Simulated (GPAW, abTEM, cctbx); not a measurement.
# BaLiReBiO6: the scripts behind a bonding study

Short scripts, each with its output. The start was made by putting kin elements into a known structure type; the compound need not exist, or be stable, in this form.

## 1. Build the all-electron density and subtract free atoms

```text
cell
1.0
     0.000000000    4.242378935    4.242378935
     4.242378935    0.000000000    4.242378935
     4.242378935    4.242378935    0.000000000
Bi Re Ba O Li
1 1 1 6 1
Direct
0.000000000 0.000000000 0.000000000
0.500000000 0.500000000 0.500000000
0.250000000 0.250000000 0.250000000
0.726260850 0.273739150 0.726260850
0.273739150 0.726260850 0.273739150
0.273739150 0.273739150 0.726260850
0.726260850 0.726260850 0.273739150
0.273739150 0.726260850 0.726260850
0.726260850 0.273739150 0.273739150
0.750000000 0.750000000 0.750000000
```

```python
import numpy as np
from ase.io import read
from ase.units import Bohr
from gpaw import GPAW, PW, FermiDirac
from gpaw.calculator import GPAW as OldGPAW
from gpaw.mpi import serial_comm, world
from scipy.special import erfc
from scipy.spatial import cKDTree

atoms = read("cell.vasp")
atoms.calc = GPAW(mode=PW(550), xc="PBE", kpts={"size": (4, 4, 4), "gamma": True},
                 occupations=FermiDirac(0.05), maxiter=120, symmetry={"tolerance": 1e-5}, txt="scf.txt")
atoms.get_potential_energy()
rho = atoms.calc.get_all_electron_density(gridrefinement=2)
moments = atoms.get_magnetic_moments() if atoms.calc.get_number_of_spins() == 2 else np.zeros(len(atoms))
total = atoms.get_magnetic_moment() if moments.any() else 0.0
if world.rank == 0:
    free = OldGPAW(mode=PW(550), xc="PBE", txt=None, communicator=serial_comm)
    neutral = atoms.copy()
    neutral.set_initial_magnetic_moments(None)
    free.initialize(neutral)
    free.set_positions(neutral)
    drho = rho - free.get_all_electron_density(gridrefinement=2)
    # GPAW starts from confined atoms: exchange their smooth part for that of the datasets' free atoms
    h = np.stack(np.meshgrid(*[np.fft.fftfreq(n, 1 / n) for n in drho.shape], indexing="ij"), -1)
    gabs = np.linalg.norm(h @ atoms.cell.reciprocal(), axis=-1)
    tails = np.fft.fftn(free.get_pseudo_density(gridrefinement=2))
    g, form, v0 = np.linspace(0, gabs.max(), 1500), {}, 0
    for e in set(atoms.symbols):
        idx = atoms.symbols.search(e)
        d = free.setups[idx[0]].data
        r, w = d.rgd.r_g * Bohr, d.rgd.r_g**2 * d.rgd.dr_g
        j0 = np.sinc(2 * g[:, None] * r)
        smooth = sum(f * p**2 for f, p in zip(d.f_j, d.phit_jg)) + np.sqrt(4 * np.pi) * d.nct_g
        full = sum(f * p**2 for f, p in zip(d.f_j, d.phi_jg)) + np.sqrt(4 * np.pi) * d.nc_g
        phase = sum(np.exp(-2j * np.pi * h @ s) for s in atoms.get_scaled_positions()[idx])
        tails -= np.interp(gabs, g, j0 @ (smooth * w)) * phase * drho.size / atoms.get_volume()
        form[e] = j0 @ (full * w)
        v0 += 2 * np.pi / 3 * 14.3996 * (full * w * r**2).sum() * len(idx)  # V A^3
    tails *= 0.5 * erfc((gabs - 1.8) / 0.25)  # the tails differ at long wavelengths alone
    drho += np.fft.ifftn(tails).real  # crystal minus superposed spherical free atoms
    np.save("drho.npy", drho)
    dv = atoms.get_volume() / drho.size
    print("grid", drho.shape, " electrons %.3f" % (rho.sum() * dv), " moved by bonding %.3f e" % (abs(drho).sum() * dv / 2))
    pts = np.indices(drho.shape).reshape(3, -1).T / drho.shape @ atoms.cell
    shifts = (np.indices((3, 3, 3)).reshape(3, -1).T - 1) @ atoms.cell
    images = (atoms.positions[None] + shifts[:, None]).reshape(-1, 3)
    dist, idx = cKDTree(images).query(pts, k=4)
    out = drho.ravel()[dist[:, 0] > 0.5]
    print("deformation density beyond 0.5 A of the nuclei: max %.3f, min %.3f e/A^3" % (out.max(), out.min()))
    tie = dist < dist[:, :1] + 1e-4
    q = -np.bincount((idx % len(atoms))[tie], (drho.ravel()[:, None] / tie.sum(1, keepdims=True) * tie)[tie], len(atoms)) * dv
    print("atom        x       y       z   Voronoi charge  moment")
    for a, s, c, m in zip(atoms, atoms.get_scaled_positions(), q, moments):
        print("%-2s%-3d %7.4f %7.4f %7.4f %10.3f %10.2f" % (a.symbol, a.index + 1, *s, c, m))
    np.savez("free.npz", g=g, **form)
    print("mean inner potential of superposed free atoms %.3f V" % (v0 / atoms.get_volume()))
    print("total magnetic moment %.3f muB" % total)
```

```console
$ OMP_NUM_THREADS=1 mpirun -n 4 gpaw python run.py > gpaw.log
```

```text
grid (70, 70, 70)  electrons 265.000  moved by bonding 2.673 e
deformation density beyond 0.5 A of the nuclei: max 0.274, min -0.199 e/A^3
atom        x       y       z   Voronoi charge  moment
Bi1    0.0000  0.0000  0.0000      0.566       0.00
Re2    0.5000  0.5000  0.5000      0.635       0.00
Ba3    0.2500  0.2500  0.2500      0.118       0.00
O 4    0.7263  0.2737  0.7263     -0.286       0.00
O 5    0.2737  0.7263  0.2737     -0.286       0.00
O 6    0.2737  0.2737  0.7263     -0.286       0.00
O 7    0.7263  0.7263  0.2737     -0.286       0.00
O 8    0.2737  0.7263  0.7263     -0.286       0.00
O 9    0.7263  0.2737  0.2737     -0.286       0.00
Li10   0.7500  0.7500  0.7500      0.397       0.00
mean inner potential of superposed free atoms 18.304 V
total magnetic moment 0.000 muB
```

Time: 21 s on 4 cores of Arm Neoverse V2 (shared host), peak memory 1.2 GiB.

## 2. Fourier-transform the difference

```python
from cctbx import adptbx, crystal, miller, xray
from cctbx.eltbx import tiny_pse
import numpy as np

cs = crystal.symmetry(unit_cell=(8.4848, 8.4848, 8.4848, 90, 90, 90), space_group_symbol='Hall: F -4 2 3')  # F-43m
atoms = [  # label, site, U (iso, or U11 U22 U33 U12 U13 U23 in A^2), occupancy
    ("Bi1", (0, 0, 0), 0.0000, 1),
    ("Re1", (0.5, 0, 0), 0.0000, 1),
    ("Ba1", (0.25, 0.75, 0.75), 0.0000, 1),
    ("O1", (0.5, 0.22626, 0), 0.0000, 1),
    ("Li1", (0.25, 0.25, 0.75), 0.0000, 1),
]
xs = xray.structure(crystal_symmetry=cs)
for label, site, u, occ in atoms:
    u = adptbx.u_cif_as_u_star(cs.unit_cell(), u) if isinstance(u, tuple) else u
    xs.add_scatterer(xray.scatterer(label, site=site, u=u, occupancy=occ))
xs.scattering_type_registry(table="wk1995")
drho = np.load("drho.npy")
T = np.array([[-1, 1, 1], [1, -1, 1], [1, 1, -1]])  # conventional axes in terms of the primitive ones
dF = np.fft.ifftn(drho) * 610.82719  # electrons a conventional cell, indexed by primitive hkl
ms = miller.build_set(cs, anomalous_flag=False, d_min=0.9).sort("resolution")
iam = ms.structure_factors_from_scatterers(xs, algorithm="direct").f_calc()
p1 = xs.expand_to_p1()
z = np.array([tiny_pse.table(sc.scattering_type).atomic_number() for sc in p1.scatterers()])
x = np.array(p1.sites_frac())
free = np.load("free.npz")
print("static structure factors of the conventional cell: F in electrons, V (Mott-Bethe) in volts")
print("   h  k  l      d  |F| table  |F| free   |F| DFT   change   |V| free  |V| DFT  change %")
for h, d, table in list(zip(ms.indices(), ms.d_spacings().data(), iam.data()))[:16]:
    df = dF[tuple(np.rint(np.linalg.solve(T, h)).astype(int))]
    phase = np.exp(2j * np.pi * x @ h)
    f = sum(np.interp(1 / d, free["g"], free[sc.scattering_type]) * p for sc, p in zip(p1.scatterers(), phase))
    fz = (z * phase).sum()
    c = 14.3996 * d * d / (np.pi * cs.unit_cell().volume())
    v0, v1 = abs(fz - f) * c, abs(fz - f - df) * c
    print("%4d%3d%3d %7.4f %9.3f %9.3f %9.3f %8.3f %9.3f %8.3f %8s" % (h + (d, abs(table), abs(f), abs(f + df), abs(f + df) - abs(f), v0, v1, "%.1f" % (100 * (v1 / v0 - 1)) if v0 > 0.02 else "-")))
```

```console
$ python run.py
```

```text
static structure factors of the conventional cell: F in electrons, V (Mott-Bethe) in volts
   h  k  l      d  |F| table  |F| free   |F| DFT   change   |V| free  |V| DFT  change %
   1  1  1  4.8987   195.173   195.505   196.314    0.809     2.987    2.832     -5.2
   0  2  0  4.2424   436.548   435.766   436.523    0.757     3.655    3.552     -2.8
   0  2  2  2.9998   704.443   704.495   700.840   -3.655     7.101    7.348      3.5
   1  3  1  2.5583   175.794   175.857   176.180    0.323     1.965    1.952     -0.7
   2  2  2  2.4494   220.034   220.507   213.824   -6.684     0.361    0.060    -83.3
   0  4  0  2.1212   802.101   801.098   805.617    4.519     8.368    8.215     -1.8
   1  3  3  1.9465   166.225   166.455   166.922    0.466     1.696    1.679     -1.0
   0  4  2  1.8973   359.003   358.252   359.612    1.361     2.526    2.489     -1.5
   2  4  2  1.7320   607.520   607.240   606.606   -0.634     4.307    4.321      0.3
   3  3  3  1.6329   161.153   161.406   161.904    0.498     1.624    1.609     -0.9
   1  5  1  1.6329   147.220   147.333   147.248   -0.085     1.382    1.383      0.0
   0  4  4  1.4999   687.760   687.269   687.760    0.491     5.919    5.911     -0.1
   1  5  3  1.4342   139.509   139.606   139.447   -0.159     1.130    1.133      0.2
   2  4  4  1.4141   315.800   315.451   315.402   -0.049     1.880    1.880      0.0
   0  6  0  1.4141   334.456   334.111   335.478    1.367     2.249    2.228     -0.9
   0  6  2  1.3416   565.968   565.585   566.312    0.727     3.582    3.572     -0.3
```

Time: 0.35 s on 1 core of Arm Neoverse V2 (shared host), peak memory 0.08 GiB.

## 3. Rock the beam across one reflection

```python
import abtem
import numpy as np
from ase.build import make_supercell
from ase.io import read

abtem.config.set({"dask.lazy": False, "fft": "fftw", "diagnostics.progress_bar": False})
M = [[-1, -1, 1], [2, -2, 0], [0, 0, 2]]  # rows: x, y and beam direction in the primitive cell's axes
unit = make_supercell(read("cell.vasp"), M)
unit.set_cell(list(unit.cell.lengths()) + [90, 90, 90], scale_atoms=True)
unit.positions[:, 2] += 0.7500  # keeps atomic planes off the slice boundaries
unit.wrap()
slab = unit * (1, 1, 76)
print(slab.get_chemical_formula(), "| box %.2f x %.2f x %.2f A" % tuple(slab.cell.lengths()))

# change of the potential by bonding, from the DFT deformation density (Poisson's equation term by term)
drho = np.load("drho.npy")
prim = read("cell.vasp")
h = np.stack(np.meshgrid(*[np.fft.fftfreq(n, 1 / n) for n in drho.shape], indexing="ij"), -1).reshape(-1, 3).astype(int)
g2 = ((h @ prim.cell.reciprocal()) ** 2).sum(1)
keep = (g2 > 0) & (g2 < 2.5**2)
shape = (189, 267, 72)
vg = np.zeros(shape, complex)
hm = h[keep] @ np.array(M).T
move = np.exp(-2j * np.pi * hm[:, 2] * (0.7500 / unit.cell[2, 2] - 0.5 / shape[2]))  # the same shift, sampled at mid-points
vg[tuple(hm.T % np.array(shape)[:, None])] = -14.3996 / np.pi * (np.fft.fftn(drho).ravel() / drho.size)[keep] / g2[keep] * move
dV = np.fft.ifftn(vg).real * vg.size
dV = dV.reshape(189, 267, 8, 9).mean(3) * unit.cell[2, 2] / 8  # V A, projected in each slice
dV = np.tile(dV.transpose(2, 0, 1), (76, 1, 1))


def build(atoms):
    p = abtem.Potential(atoms, gpts=(189, 267), slice_thickness=[slab.cell[2, 2] / 608] * 608,
                        parametrization="lobato", projection="infinite", exit_planes=152).build()
    p.array[:] += BONDING * dV
    return p


def potentials():
    yield build(slab)  # atoms at rest


for label, BONDING in (("IAM", 0.0), ("DFT", 1.0)):
    print("=====", label)
    potential = build(slab)
    print("grid", potential.gpts, "slices", potential.num_slices)
    thickness = potential.exit_thicknesses
    h = np.array(M) @ np.linalg.solve(np.array([[-1, 1, 1], [1, -1, 1], [1, 1, -1]]), [1, -1, 1])
    ix, iy = round(h[0]) * 1, round(h[1]) * 1
    gxy = h[:2] / unit.cell.lengths()[:2]
    along = gxy / np.hypot(*gxy)
    across = np.array([-along[1], along[0]])
    bragg = 500 * abtem.PlaneWave(energy=100000).wavelength * np.hypot(*gxy)
    print("Bragg angle %.3f mrad; beam tilted 46 mrad off the zone axis across the row" % bragg)
    print("dark-field intensity of 1 -1 1 against tilt along the row, in Bragg angles")
    print("  t (A)" + "".join("%8.2f" % s for s in [0.2, 0.4, 0.6, 0.8, 1.0, 1.2, 1.4, 1.6, 1.8, 2.0, 2.2, 2.4, 2.6]))
    rows = []
    row = [(n * ix, n * iy) for n in range(-8, 9)]
    for s in [0.2, 0.4, 0.6, 0.8, 1.0, 1.2, 1.4, 1.6, 1.8, 2.0, 2.2, 2.4, 2.6]:
        tilt = -s * bragg * along + 46 * across
        dp = abtem.PlaneWave(energy=100000, tilt=tuple(tilt)).multislice(potential).diffraction_patterns(max_angle="valid").array
        rows.append(dp[:, dp.shape[1] // 2 + ix, dp.shape[2] // 2 + iy])
        if s == 1.0:
            cx, cy = dp.shape[1] // 2, dp.shape[2] // 2
            share = sum(dp[:, cx + i, cy + j] for i, j in row if abs(i) < cx and abs(j) < cy) / dp.sum(axis=(1, 2))
            total = dp.sum(axis=(1, 2))
    for t, a in list(zip(thickness, np.array(rows).T))[1:]:
        print("%7.1f" % t + "".join("%8.4f" % v for v in a))
    print("at the Bragg tilt, share in the row:", share[1:].round(3).tolist(), "total:", total[1:].round(3).tolist())
```

```console
$ python run.py
```

```text
Ba608Bi608Li608O3648Re608 | box 8.48 x 12.00 x 911.94 A
===== IAM
grid (189, 267) slices 608
Bragg angle 3.778 mrad; beam tilted 46 mrad off the zone axis across the row
dark-field intensity of 1 -1 1 against tilt along the row, in Bragg angles
  t (A)    0.20    0.40    0.60    0.80    1.00    1.20    1.40    1.60    1.80    2.00    2.20    2.40    2.60
  228.0  0.1043  0.1028  0.1009  0.0968  0.0917  0.0862  0.0807  0.0784  0.0814  0.0845  0.0854  0.0865  0.0865
  456.0  0.1676  0.1438  0.1194  0.1041  0.0977  0.1211  0.1406  0.1448  0.1484  0.1396  0.0923  0.0568  0.0435
  684.0  0.0745  0.0911  0.0434  0.0091  0.0666  0.1664  0.1562  0.0897  0.0423  0.0544  0.0158  0.0033  0.0026
  911.9  0.0028  0.0913  0.0256  0.0347  0.0269  0.0987  0.0601  0.0549  0.0128  0.0614  0.1180  0.0087  0.0023
at the Bragg tilt, share in the row: [0.4729999899864197, 0.2529999911785126, 0.21899999678134918, 0.18400000035762787] total: [0.9819999933242798, 0.9610000252723694, 0.9279999732971191, 0.8989999890327454]
===== DFT
grid (189, 267) slices 608
Bragg angle 3.778 mrad; beam tilted 46 mrad off the zone axis across the row
dark-field intensity of 1 -1 1 against tilt along the row, in Bragg angles
  t (A)    0.20    0.40    0.60    0.80    1.00    1.20    1.40    1.60    1.80    2.00    2.20    2.40    2.60
  228.0  0.0929  0.0908  0.0886  0.0842  0.0789  0.0736  0.0684  0.0663  0.0696  0.0734  0.0753  0.0777  0.0797
  456.0  0.1523  0.1245  0.1059  0.0920  0.0793  0.1008  0.1251  0.1346  0.1437  0.1407  0.0988  0.0645  0.0529
  684.0  0.0798  0.0812  0.0469  0.0146  0.0607  0.1519  0.1614  0.0961  0.0532  0.0721  0.0231  0.0067  0.0066
  911.9  0.0075  0.0999  0.0336  0.0252  0.0261  0.0907  0.0855  0.0650  0.0112  0.0621  0.1019  0.0040  0.0024
at the Bragg tilt, share in the row: [0.4749999940395355, 0.2759999930858612, 0.2540000081062317, 0.20000000298023224] total: [0.9810000061988831, 0.9570000171661377, 0.9200000166893005, 0.8899999856948853]
```

Time: 1.8 min.

[Outputs are excerpts: Python notices, other lines and further rows are left out; steps that failed or that the build refused (PBEsol, TPSS) are not shown.]

[Logs are printed without paths, hosts, clocks, repeated set-up lines and the standing remarks that a program may print on its own settings, such as how far it seeks lower states.]
